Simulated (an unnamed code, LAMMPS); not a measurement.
# How cost and error scale: liquid Cu52Ta48 (at. %) at 3700 K (102 atoms) repeated

How do plane waves and support functions scale when liquid Cu52Ta48 (at. %) at 3700 K (102 atoms) is repeated?

Calculated with the unnamed code; Kohn-Sham DFT, PBE, PAW (set soft_1), plane waves.

### 1. Starting point

The cell holds 102 atoms: 53 Cu and 49 Ta. Cell: a = 12.083 Å, b = 12.083 Å, c = 12.083 Å, α = 90.0°, β = 90.0°, γ = 90.0°. 102 atoms (53 Cu, 49 Ta) placed at random at 12.1 g/cm³, melted at 3800 K for 10 ps at fixed volume with the EAM Cu-Ta potential (Zhou, Johnson and Wadley, Phys. Rev. B 69, 144113 (2004)). Snapshot at the end of a hold of 10 ps at 3700 K and zero pressure.

What the set-up can't give: The network of bonds at the start is that of the classical potential that made the cell, and needn't be the one that DFT or experiment would give. No spin–orbit coupling is included, so levels derived from the heavy atoms are approximate.

### 2. The classical run that made the cell

A classical potential supplies the starting structure, since it reaches far longer times than DFT.

This step: classical MD, EAM Cu-Ta potential (Zhou, Johnson and Wadley, Phys. Rev. B 69, 144113 (2004)) (LAMMPS 22 Jul 2025 - Update 4).

Input file in.lmp:

```
# melt-quench of Cu53Ta49
units metal
atom_style atomic
boundary p p p
region box block 0 11.8874 0 11.8874 0 11.8874
create_box 2 box
mass 1 63.5460   # Cu
mass 2 180.9479   # Ta
create_atoms 1 random 53 721493 NULL overlap 1.83 maxtry 2000
create_atoms 2 random 49 721500 NULL overlap 1.83 maxtry 2000
pair_style eam/alloy
pair_coeff * * CuTa.eam.alloy Cu Ta
neigh_modify delay 0 every 1 check yes
thermo_style custom step time temp pe press density
thermo_modify norm yes
timestep 0.002
thermo 100
min_style cg
minimize 1e-4 1e-4 200 2000
reset_timestep 0
velocity all create 3800 721494 mom yes dist gaussian
fix lim all nve/limit 0.05
fix lan all langevin 3800 3800 0.2 721495 zero yes
thermo 500
run 1000 post no
unfix lim
unfix lan
thermo 833
fix md all nvt temp 3800 3800 0.2
run 5000 post no
unfix md
thermo 833
fix md all npt temp 3800 3700 0.2 iso 0 0 2
run 2500 post no
unfix md
compute msd all msd com yes
thermo 1250
fix md all npt temp 3700 3700 0.2 iso 0 0 2
run 5000 post no
print "== T3700: mean square displacement over the hold $(c_msd[4]:%.2f) A^2"
unfix md
uncompute msd
write_dump all custom T3700.dump id type xs ys zs modify sort id
```

Started as:

```console
> lmp -in in.lmp -log none -nocite
```

Numbers of over 12 decimals in the logs are rounded to 6 here.

The program printed:

```text
LAMMPS (22 Jul 2025 - Update 4)
Created orthogonal box = (0 0 0) to (11.8874 11.8874 11.8874)
Created 53 atoms
Created 49 atoms
   Step          Time           Temp          PotEng         Press         Density
         0   0              0             -2.920039       558656.93      12.094119
        74   0.148          0             -5.6596165     -110231.99      12.094119
Minimization stats:
  Stopping criterion = energy tolerance
  Energy initial, next-to-last, final =
     -2.92003903555337  -5.65917590841387  -5.65961654938767
  Force two-norm initial, final = 148.50896 0.77017398
[... 15 lines left out ...]
   Step          Time           Temp          PotEng         Press         Density
[... 5 lines left out ...]
   Step          Time           Temp          PotEng         Press         Density
[... 2 lines left out ...]
     10000   20             3756.1763     -5.1571861     -14714.297      11.650683
     11250   22.5           4180.8982     -5.1669278      6706.849       11.724098
     12500   25             3456.0164     -5.0852219      2575.1883      11.494645
     13500   27             3320.2701     -5.0998953     -7041.6354      11.515682
== T3700: mean square displacement over the hold 43.14 A^2
```

### 3. Plane waves, typed cell on a dense mesh

The typed cell on a k-mesh is the yardstick: it samples like Γ on the cell repeated as often as the mesh has points along each axis. Its own convergence isn't tested.

Input file input.yaml:

```yaml
crystal:
  lattice:
    - [12.08319, 0.0, 0.0]
    - [0.0, 12.08319, 0.0]
    - [0.0, 0.0, 12.08319]
  atoms:
    - { symbol: Cu, position: [0.21083, 0.90548, 0.30287] }
    - { symbol: Cu, position: [0.41927, 0.26057, 0.79186] }
    - { symbol: Cu, position: [0.04283, 0.72493, 0.11465] }
    - { symbol: Cu, position: [0.81442, 0.24323, 0.59731] }
    - { symbol: Cu, position: [0.78332, 0.98076, 0.71115] }
    - { symbol: Cu, position: [0.603, 0.21087, 0.93557] }
    - { symbol: Cu, position: [0.64226, 0.6836, 0.32453] }
    - { symbol: Cu, position: [0.17261, 0.25667, 0.52467] }
    - { symbol: Cu, position: [0.93689, 0.80464, 0.2901] }
    - { symbol: Cu, position: [0.70231, 0.39916, 0.94708] }
    - { symbol: Cu, position: [0.18541, 0.71944, 0.38049] }
    - { symbol: Cu, position: [0.67716, 0.54292, 0.43141] }
    - { symbol: Cu, position: [0.39292, 0.62544, 0.81142] }
    - { symbol: Cu, position: [0.2826, 0.81535, 0.8779] }
    - { symbol: Cu, position: [0.32104, 0.03249, 0.41488] }
    - { symbol: Cu, position: [0.03153, 0.33693, 0.43749] }
    - { symbol: Cu, position: [0.53441, 0.32215, 0.4142] }
    - { symbol: Cu, position: [0.73783, 0.85524, 0.44808] }
    - { symbol: Cu, position: [0.14875, 0.90673, 0.83664] }
    - { symbol: Cu, position: [0.67054, 0.27207, 0.77052] }
    - { symbol: Cu, position: [0.92426, 0.48876, 0.0916] }
    - { symbol: Cu, position: [0.19007, 0.48099, 0.80437] }
    - { symbol: Cu, position: [0.80966, 0.11085, 0.96242] }
    - { symbol: Cu, position: [0.21119, 0.30648, 0.26866] }
    - { symbol: Cu, position: [0.08286, 0.08311, 0.84642] }
    - { symbol: Cu, position: [0.0978, 0.91273, 0.46678] }
    - { symbol: Cu, position: [0.61673, 0.05876, 0.70962] }
    - { symbol: Cu, position: [0.58674, 0.86419, 0.20935] }
    - { symbol: Cu, position: [0.32705, 0.9689, 0.73814] }
    - { symbol: Cu, position: [0.94464, 0.41119, 0.68304] }
    - { symbol: Cu, position: [0.45557, 0.48872, 0.95215] }
    - { symbol: Cu, position: [0.2498, 0.17912, 0.7724] }
    - { symbol: Cu, position: [0.03824, 0.89376, 0.65777] }
    - { symbol: Cu, position: [0.7224, 0.79363, 0.07988] }
    - { symbol: Cu, position: [0.09721, 0.46962, 0.98102] }
    - { symbol: Cu, position: [0.44496, 0.93381, 0.58674] }
    - { symbol: Cu, position: [0.49113, 0.06887, 0.84952] }
    - { symbol: Cu, position: [0.58213, 0.33871, 0.09496] }
    - { symbol: Cu, position: [0.87511, 0.46353, 0.4581] }
    - { symbol: Cu, position: [0.91866, 0.98718, 0.83471] }
    - { symbol: Cu, position: [0.41887, 0.22368, 0.2755] }
    - { symbol: Cu, position: [0.92925, 0.72287, 0.46644] }
    - { symbol: Cu, position: [0.90095, 0.75928, 0.71426] }
    - { symbol: Cu, position: [0.64518, 0.1036, 0.51293] }
    - { symbol: Cu, position: [0.38513, 0.88718, 0.24311] }
    - { symbol: Cu, position: [0.85267, 0.82243, 0.91497] }
    - { symbol: Cu, position: [0.64232, 0.84939, 0.63409] }
    - { symbol: Cu, position: [0.21041, 0.78898, 0.61451] }
    - { symbol: Cu, position: [0.45048, 0.73261, 0.11452] }
    - { symbol: Cu, position: [0.22769, 0.37723, 0.04638] }
    - { symbol: Cu, position: [0.93341, 0.39863, 0.25902] }
    - { symbol: Cu, position: [0.14241, 0.45095, 0.5787] }
    - { symbol: Cu, position: [0.12289, 0.26175, 0.69951] }
    - { symbol: Ta, position: [0.99388, 0.10573, 0.00734] }
    - { symbol: Ta, position: [0.50314, 0.98172, 0.40414] }
    - { symbol: Ta, position: [0.70642, 0.44157, 0.24468] }
    - { symbol: Ta, position: [0.26118, 0.0951, 0.96864] }
    - { symbol: Ta, position: [0.3942, 0.87676, 0.01498] }
    - { symbol: Ta, position: [0.88521, 0.15688, 0.74908] }
    - { symbol: Ta, position: [0.86176, 0.02654, 0.48136] }
    - { symbol: Ta, position: [0.11804, 0.09543, 0.38334] }
    - { symbol: Ta, position: [0.55149, 0.30507, 0.63289] }
    - { symbol: Ta, position: [0.65821, 0.02169, 0.05908] }
    - { symbol: Ta, position: [0.20753, 0.05677, 0.59233] }
    - { symbol: Ta, position: [0.99961, 0.61712, 0.64587] }
    - { symbol: Ta, position: [0.27164, 0.71102, 0.19761] }
    - { symbol: Ta, position: [0.99497, 0.16181, 0.56218] }
    - { symbol: Ta, position: [0.3118, 0.60242, 0.56412] }
    - { symbol: Ta, position: [0.43986, 0.05657, 0.11719] }
    - { symbol: Ta, position: [0.35821, 0.40908, 0.64944] }
    - { symbol: Ta, position: [0.09165, 0.28838, 0.90268] }
    - { symbol: Ta, position: [0.51707, 0.68851, 0.63005] }
    - { symbol: Ta, position: [0.86339, 0.56442, 0.84686] }
    - { symbol: Ta, position: [0.229, 0.13303, 0.181] }
    - { symbol: Ta, position: [0.12122, 0.56746, 0.16224] }
    - { symbol: Ta, position: [0.81235, 0.25705, 0.15504] }
    - { symbol: Ta, position: [0.68056, 0.94159, 0.86087] }
    - { symbol: Ta, position: [0.51406, 0.50232, 0.46342] }
    [... 18 atom lines left out ...]
    - { symbol: Ta, position: [0.71734, 0.59636, 0.03409] }
    - { symbol: Ta, position: [0.75623, 0.42996, 0.66012] }
    - { symbol: Ta, position: [0.52037, 0.56724, 0.19751] }
    - { symbol: Ta, position: [0.77003, 0.65742, 0.56401] }
    - { symbol: Ta, position: [0.26801, 0.62492, 0.99018] }
    - { symbol: Ta, position: [0.56467, 0.49741, 0.75387] }
kpoints:
  mp_grid: { grid: [3, 3, 3] }
hamiltonian:
  xc: pbe
  pseudopotentials: { kind: paw, paw: { folder: soft_1 } }
scf:
  occupations: { method: cold, width: 0.15 }
output:
  forces: true
  stress: true
  populations: true
  dos:
    method: { smearing: { sigma: 0.08 } }
    de: 0.1
    projected: { site_lists: { Cu: [Cu], Ta: [Ta] } }
  eigenvalues: true
```

Started as:

```console
> dft run input.yaml --threads 32 --pin off --max-ram 143360MiB --backend cuda --events-out ev --progress --plain --runs-dir out
```

The program printed:

```text
Engine: dft, aarch64-unknown-linux-gnu
Pseudopotentials: kind: paw
Pseudopotential: Cu, paw, valence charge 19, recommended cutoff 420 eV (normal), soft_1/Cu.paw
Pseudopotential: Ta, paw, valence charge 13, recommended cutoff 420 eV (normal), soft_1/Ta.paw
Functional definition: PBE
  parameter kappa = 0.804
  parameter beta = 0.066725
  exchange = pbe_x(kappa = kappa, mu = beta*pi^2/3)
  correlation = pbe_c(beta = beta)
device memory: the entry about to start is reckoned to put 134.7 GiB on a device that reports 182.5 GiB free
GPU FFT provider: cuFFT
GPU libraries: cuBLAS 13.8.1, cuFFT 12.4.0, cuSOLVER 12.3.2
GPU matrix products: emulated (plane waves: as basis.precision tells), large ones in fixed point in workspaces of 1.00 GiB
Crystal: 102 atoms, lattice volume = 1764.188 Å³
Basis set: ecut = 420 eV, 34457 PW (Γ), exchange–correlation on 162×162×162 points (8 copies of the dense FFT grid, shifted against one another)
Bands: 987, of which v1, the nominal top of the filled ones, is band 822 counted from 1 (821 counted from 0)
Symmetry: 1 space group operations
Space group: P1 (ITA 1), of the structure as read, at distance tolerance 1.2e-4 Å
k-points: 14 of 27 (time reversal used)
Non-local potential: Cu, projectors of the file, l = 0: 3, l = 1: 2, l = 2: 3, l = 3: 1
Non-local potential: Ta, projectors of the file, l = 0: 3, l = 1: 2, l = 2: 2, l = 3: 1
PAW form: soft (Blöchl's): semilocal exchange-correlation on the pseudo side does not see the compensation charge
PAW one-centre angular grid: Cu, 590 points (default); XC on 64 Gauss nodes
PAW one-centre angular grid: Ta, 590 points (default); XC on 64 Gauss nodes
Initial density: superposition of atomic densities (chi_scale 0.1, normalization cell, long waves kept (reshape's long-wave potential 0.58 eV rms))
Initial wavefunctions: pseudopotential atomic-orbital guess
GPU buffer pool allocated for 531441 grid points (all kernels)
GPU transforms: local potential and band sums: pruned to the plane-wave sphere, on 81×81×81
Functional: x = pbe(κ = 0.804, μ = 0.219515), c = pbe(β = 0.066725)
SCF iter   1: F=—  HF=-838540.450685 eV  |F-HF|=—  |Δ(HF+E_count)|=         —  Δρ=9.71e-1  dr2=2.71e4  ethr=3.10e-3  ⟨swp⟩=5.0  Hψ=42391  notcnv=0
preconditioner: auto → Kerker (q_TF=auto, 2.696 Å⁻¹)  [metal: Δε(μ)=0.001 eV  Ē_g=4.539 eV  σ=0.150 eV  W_gap=0.00  n_scr=586 (ndim 8)  ℏωp=25.4 eV  f_vac=0.009  D(μ)=178.43/eV (n_scr^D=2324)]
SCF iter   2: F=—  HF=-837952.922950 eV  |F-HF|=—  |Δ(HF+E_count)|=    5.88e2  S|Δr|=    0.00e0  Δρ=3.48e-1  dr2=4.18e3  ethr=3.10e-3  ⟨swp⟩=4.0  Hψ=46977  notcnv=0  defer=1280
SCF iter   3: F=—  HF=-838114.342325 eV  |F-HF|=—  |Δ(HF+E_count)|=    1.61e2  S|Δr|=    0.00e0  Δρ=4.50e-1  dr2=5.53e3  ethr=3.10e-3  ⟨swp⟩=4.3  Hψ=63766  notcnv=0  defer=1521
SCF iter   4: F=—  HF=-837804.370446 eV  |F-HF|=—  |Δ(HF+E_count)|=    3.10e2  S|Δr|=    0.00e0  Δρ=1.20e-1  dr2=6.61e2  ethr=3.10e-3  ⟨swp⟩=9.2  Hψ=71527  notcnv=0  defer=1722
SCF iter   5: F=—  HF=-837790.309286 eV  |F-HF|=—  |Δ(HF+E_count)|=    1.41e1  S|Δr|=    0.00e0  Δρ=6.94e-2  dr2=2.32e2  ethr=3.10e-3  ⟨swp⟩=5.1  Hψ=27779  notcnv=0  defer=1717
SCF iter   6: F=—  HF=-837784.285923 eV  |F-HF|=—  |Δ(HF+E_count)|=    6.02e0  S|Δr|=    0.00e0  Δρ=3.78e-2  dr2=6.93e1  ethr=3.10e-3  ⟨swp⟩=5.6  Hψ=17674  notcnv=0  defer=1725
SCF iter   7: F=—  HF=-837780.709086 eV  |F-HF|=—  |Δ(HF+E_count)|=    3.58e0  S|Δr|=    0.00e0  Δρ=1.93e-2  dr2=1.07e1  ethr=3.10e-3  ⟨swp⟩=5.7  Hψ=15191  notcnv=0  defer=1730
SCF iter   8: F=—  HF=-837780.444529 eV  |F-HF|=—  |Δ(HF+E_count)|=   2.65e-1  S|Δr|=    0.00e0  Δρ=1.50e-2  dr2=5.84e0  ethr=6.52e-4  ⟨swp⟩=2.7  Hψ=17291  notcnv=0  defer=1720
SCF iter   9: F=—  HF=-837780.037425 eV  |F-HF|=—  |Δ(HF+E_count)|=   4.07e-1  S|Δr|=    0.00e0  Δρ=8.68e-3  dr2=1.99e0  ethr=3.55e-4  ⟨swp⟩=2.6  Hψ=13768  notcnv=0  defer=1721
SCF iter  10: F=—  HF=-837779.928808 eV  |F-HF|=—  |Δ(HF+E_count)|=   1.09e-1  S|Δr|=    0.00e0  Δρ=4.23e-3  dr2=4.54e-1  ethr=1.21e-4  ⟨swp⟩=1.4  Hψ=13198  notcnv=0  defer=1724
[...]
SCF iter  14: F=—  HF=-837779.875873 eV  |F-HF|=—  |Δ(HF+E_count)|=   4.02e-3  S|Δr|=    0.00e0  Δρ=2.68e-4  dr2=1.46e-3  ethr=4.19e-7  ⟨swp⟩=2.3  Hψ=24571  notcnv=0  defer=1725
SCF iter  15: F=—  HF=-837779.870007 eV  |F-HF|=—  |Δ(HF+E_count)|=   5.87e-3  S|Δr|=    0.00e0  Δρ=1.28e-4  dr2=2.71e-4  ethr=8.86e-8  ⟨swp⟩=2.6  Hψ=24304  notcnv=0  defer=1725
SCF iter  16: F=—  HF=-837779.869970 eV  |F-HF|=—  |Δ(HF+E_count)|=   3.74e-5  S|Δr|=    0.00e0  Δρ=8.37e-5  dr2=1.48e-4  ethr=1.65e-8  ⟨swp⟩=2.8  Hψ=25085  notcnv=0  defer=1725
SCF iter  17: F=—  HF=-837779.886304 eV  |F-HF|=—  |Δ(HF+E_count)|=   1.63e-2  S|Δr|=    0.00e0  Δρ=3.80e-5  dr2=3.73e-5  ethr=9.01e-9  ⟨swp⟩=2.1  Hψ=24652  notcnv=0  defer=1727
SCF iter  18: F=—  HF=-837779.886332 eV  |F-HF|=—  |Δ(HF+E_count)|=   2.83e-5  S|Δr|=    0.00e0  Δρ=2.48e-5  dr2=1.10e-5  ethr=2.27e-9  ⟨swp⟩=2.3  Hψ=24372  notcnv=0  defer=1727
SCF iter  19: F=—  HF=-837779.886331 eV  |F-HF|=—  |Δ(HF+E_count)|=   1.31e-6  S|Δr|=    0.00e0  Δρ=9.52e-6  dr2=3.83e-6  ethr=6.67e-10  ⟨swp⟩=2.2  Hψ=23980  notcnv=0  defer=1727
SCF iter  20: F=—  HF=-837779.886331 eV  |F-HF|=—  |Δ(HF+E_count)|=   8.98e-8  S|Δr|=    0.00e0  Δρ=9.78e-6  dr2=1.84e-6  ethr=2.33e-10  ⟨swp⟩=2.1  Hψ=17717  notcnv=0  defer=1727
SCF iter  21: F=—  HF=-837779.886331 eV  |F-HF|=—  |Δ(HF+E_count)|=   1.94e-7  S|Δr|=    0.00e0  Δρ=4.53e-6  dr2=5.80e-7  ethr=1.12e-10  ⟨swp⟩=2.4  Hψ=24523  notcnv=0  defer=1727
SCF iter  22: F=—  HF=-837779.886331 eV  |F-HF|=—  |Δ(HF+E_count)|=   2.37e-8  S|Δr|=    0.00e0  Δρ=2.96e-6  dr2=2.43e-7  ethr=3.53e-11  ⟨swp⟩=2.1  Hψ=23752  notcnv=0  defer=1727
SCF iter  23: F=-837779.886330 eV  HF=-837779.886330 eV  |F-HF|=7.99e-8  |Δ(HF+E_count)|=   9.34e-8  S|Δr|=    0.00e0  Δρ=1.93e-6  dr2=8.04e-8  ethr=6.08e-12  ⟨swp⟩=10.1  Hψ=76271  notcnv=0
SCF 1 converged in 23 iterations: F = -837779.886330 eV  dr2 = 8.04e-8
  greatest PAW one-centre occupation: 1.000 electrons in one spin orbital (limit 2), on the Cu atom at site 47 (counted from 0), in its partial waves of l = 0
SCF converged after 23 iterations
Stability not checked: this state was not tested for a lower state beside it, because cold or Methfessel-Paxton smearing, or corrected tetrahedra, fill the levels in a way that the test cannot read (fill_not_monotonic; see scf.lower_state_search)
Free energy (F): -837779.886330 eV
Harris-Foulkes:  -837779.886330 eV  (|F-HF|=7.99e-8)
Internal energy: -837779.915044 eV  (E = F + TS)
E sigma→0 (E₀):  -837779.895901 eV
Entropy (-TS):   0.028713 eV (0.282 meV/atom)
Fermi energy:    14.830110 eV
Step filling:    the computed levels leave a gap of 0.0006 eV = 0.0 smearing widths at the electron count; against every level under it full and every level over it empty, smearing changes F+E_penalty+E_count by +10.472 meV and its σ→0 estimate by +0.901 meV
--- Per-component energies (eV) ---
  E_band       = -29167.517162
  E_kinetic    = 33171.023766
  E_local      = -339640.661576  (includes V_loc(G=0)·N_el)
  E_nonlocal   = 46574.334680
  E_hartree    = 145600.084203
  E_xc         = -19352.138039
  E_vxc        = -16106.913692  (∫ρ·V_xc dr)
  E_paw        = -503123.454298  (= ΣΔE_a)
  E_vpaw       = -44365.515450  (= ΣTr[D̂ρ^β])
  E_aug_tail   = 0.056648  (compensation charges beyond the density's cutoff)
  E_ewald      = -201009.160428
  E_smearing   = 0.028713  (= −TS)
  E_closure    = 0.000000  (closes the sum)
  Σ components = -837779.886330   (vs F -837779.886330, Δ=0.00e0)
--- Forces (eV/Å), atoms counted from 1 ---
[... 102 lines of forces left out ...]
  max |Σ_I F_I| component: 2.37e-5 eV/Å
--- Stress (GPa, compression-positive) ---
        4.820357      -0.375640       0.799147
       -0.375640       2.989615       0.457387
        0.799147       0.457387       2.501181
  P = ⅓ Tr σ = 3.4371 GPa (34.371 kbar)
--- Band table (eV; the first three rows and the last of 14) ---
--- Löwdin populations: 102 sites ---
  site symbol       q [e]
[... 102 lines, one an atom, left out ...]
  spilling = 0.007926 (of n_electrons = 1644.000000)
```

Run time: 24 s. Hardware: 1 × NVIDIA GB200 with 32 threads of Arm Neoverse V2, shared host; peak memory 10 GiB; 4.1 min of CPU time.

The column dr2 measures how far the density is from self-consistency, as an energy; F and HF (Harris–Foulkes) agree once it is small.

That memory is the host's; the program planned up to 135 GiB on the GPU. Forces of this run were stored rounded, and per-atom blocks of the log weren't kept.

The run gave:

```
free energy                             : -837779.8863 eV
free energy per atom                    : -8213.5283 eV/atom
SCF cycles                              : 23
pressure                                : 3.437 GPa
r.m.s. force component                  : 1.569 eV/Å
longest force                           : 6.651 eV/Å
Fermi energy                            : 14.83 eV
levels partly filled by over 2 per cent : 176
spilling of the projection              : 0.007926
```

The r.m.s. force component of 1.6 eV/Å sets the scale for the differences below.

### 4. Plane waves, 102 atoms

The typed cell is solved at Γ alone, the coarsest sampling of the series.

input.yaml, the sections that differ from step 3:

```yaml
kpoints:
  mp_grid: { grid: [1, 1, 1] }
output:
  forces: true
# crystal, hamiltonian, scf: as in step 3
```

Elapsed: 2.5 s, on 1 × NVIDIA GB200 with 32 threads; peak memory 1.4 GiB.

That memory is the host's; the program planned up to 6 GiB on the GPU.

It converged in 21 SCF cycles; the log is left out.

The energy lies 1.67 meV/atom above the dense-mesh reference.

### 5. Support functions, 102 atoms

The typed cell is solved at Γ alone, now in support functions.

This step: Kohn-Sham DFT, PBE, PAW (set soft_1), localised support functions (medium) (unnamed code).

input.yaml: that of step 4 with these lines changed.

```diff
@@ -14,2 +14,4 @@
   occupations: { method: cold, width: 0.15 }
+  eigensolver: { kind: { support_functions: { accuracy: medium } } }
+  max_iter: 150
 output:
```

Wall time 6.1 s (1 × NVIDIA GB200 with 32 threads); peak memory 1.3 GiB; 19 s of CPU time.

That memory is the host's; the program planned up to 5 GiB on the GPU.

The program notes that the band table was not solved further than the SCF left it and it switched symmetry off.

It converged in 31 SCF cycles; the log is left out.

The energy lies 0.120 meV/atom below the dense-mesh reference, and 1.8 meV/atom below plane waves of the same size, an offset between the two bases that leaves the sampling error alike.

### 6. Support functions, 816 atoms

The repeated cell is solved at Γ in support functions.

input.yaml: that of step 5 with these lines changed.

```diff
@@ -7,2 +7,3 @@
     [... the 102 atom lines of step 3 ...]
+  supercell: [2, 2, 2]
 kpoints:
@@ -15,2 +16,3 @@
   eigensolver: { kind: { support_functions: { accuracy: medium } } }
+  mixing: { beta: 0.2 }
   max_iter: 150
```

The job ended after 90 s (1 × NVIDIA GB200 with 32 threads; peak memory 3 GiB; 2.1 min of CPU time).

That memory is the host's; the program planned up to 32.2 GiB on the GPU.

The program repeats the typed cell 2×2×2 times, 816 atoms in all; totals in the log are those of the whole repeated cell, and force differences are taken after averaging over the copies of each atom.

The program notes that the correction for the support functions is uncertain.

It converged in 29 SCF cycles; the log is left out.

The energy lies 2.13 meV/atom below the dense-mesh reference.

[end of part 1 of 2]

[Logs are printed without paths, hosts, clocks, repeated set-up lines and the standing remarks that a program may print on its own settings, such as how far it seeks lower states.]

[Hosts, paths, dates, database ids (printed as entryN), source tags and the programs' standing remarks are cut or masked in the printed files.]
